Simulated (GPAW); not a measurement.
# Calculated records

Near-edge structure at the Zn K edge of zinc-blende (ZnS)₁₋ₓ(ZnSe)ₓ at x = 0.5. The cell holds 16 atoms: 8 Zn, 4 Se and 4 S. Cell: a = 7.833 Å, b = 7.833 Å, c = 7.833 Å, α = 60.0°, β = 60.0°, γ = 60.0°. 16-atom zinc-blende cell, 4 of 8 S sites taken by Se at random, lattice constants typed for the ends and interpolated (Vegard), atoms relaxed. The calculation used X-ray absorption from dipole matrix elements to empty bands, plane-wave PAW PBE (and 2 further levels or steps) in GPAW 26.7.0, with absorber element Zn, edge K, core hole XCH, cutoff 400 eV, 3×3×3 k-mesh, smearing width 0.04 eV, charge keyword -1 e, hole distance 7.833 Å, k mesh spectrum 4×4×4, empty bands 174, core width tabulated 1.67 eV in one of its runs. The absorber and edge are Zn K, atom 1 of the ground-state input (counted from 1) and the surroundings are 2 S at 2.35 Å and 2 Se at 2.44 Å (distorted tetrahedral). The highest intensity below 24 eV is 5.0 eV above the zero, height 2.03 and the photon energy of the zero, with the added terms is 9661.7 eV (raw 9692.7 eV; uncertain by a few eV). It took 6 runs, 24 min in all on 4 MPI ranks of Arm Neoverse V2, shared host (the runs of this entry). The Zn K edge of atom 1, with 2 S at 2.35 Å and 2 Se at 2.44 Å (distorted tetrahedral), has its highest intensity of the first 24 eV at 5.0 eV above the zero, near 9667 eV in photon energy (uncertain by a few eV), 2.0 times the mean level of the first 20 eV (Gaussian full width 1.67 eV up to 4 eV, rising linearly to 3.5 eV at 25 eV). The script folds with a Gaussian, whereas the core hole's own line is a Lorentzian, so the onset is too steep and the first peak too high.

[Hosts, paths, dates, database ids (printed as entryN), source tags and the programs' standing remarks are cut or masked in the printed files.]

[Lists of maxima count a maximum above −3 eV only where it reaches 4 % of the highest in the window and stands out from its surroundings by 2 % of it (1.5 % where it reaches 55 %); shoulders and weaker maxima are passed over, and of the rest the first, up to two pre-edge ones and the few strongest are named.]
